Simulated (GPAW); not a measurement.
Entries from a set of simulations; values are calculated unless marked as measured.

```
! title: Sc2CCl2 MXene monolayer: work function by functional and basis
! method: GPAW, PAW setups; slab in vacuum (and 2 further levels or steps)
! program: GPAW 26.7.0
! settings of one run: mode pw, cutoff 500 eV, PBE, k mesh (12, 12), fermi-dirac smearing, smearing width 0.05 eV, nbands 160, dipole on, probe 6.8 Å, vac 9 Å
! cost: 10 runs, 21 min in all on 1 thread of Intel Xeon Platinum 8559C (Emerald Rapids), shared host (the runs of this entry)
! notes: Work functions of a gapped slab move with the place of the Fermi level in the gap; over the runs without a planted fault the highest filled level on the mesh lies 5.87 (revPBE) to 6.41 eV (vdW-DF2) under the upper vacuum level. The layer’s cell and atoms come from the relaxation; spin-orbit coupling and temperature are left out.
! work function, both faces (Fermi level placed in the gap by the smearing): 5.52 eV
! ionisation energy from the upper face (highest filled level on the mesh): 5.96 eV
! electron affinity from the upper face (lowest empty Kohn-Sham level on the mesh): 5.07 eV
! dipole along the normal: -1.3e-4 e Å
CELL_PARAMETERS angstrom
3.44162 0.00000 0.00000
-1.72081 2.98053 0.00000
0.00000 0.00000 23.80030
ATOMIC_POSITIONS crystal
Cl 0.33333 0.66667 0.37815
Sc 0.66667 0.33333 0.44832
C 0.00000 0.00000 0.50000
Sc 0.33333 0.66667 0.55168
Cl 0.66667 0.33333 0.62185
```

[Logs are printed without paths, hosts, clocks, repeated set-up lines and the standing remarks that a program may print on its own settings, such as how far it seeks lower states.]

[Hosts, paths, dates, database ids (printed as entryN), source tags and the programs' standing remarks are cut or masked in the printed files.]
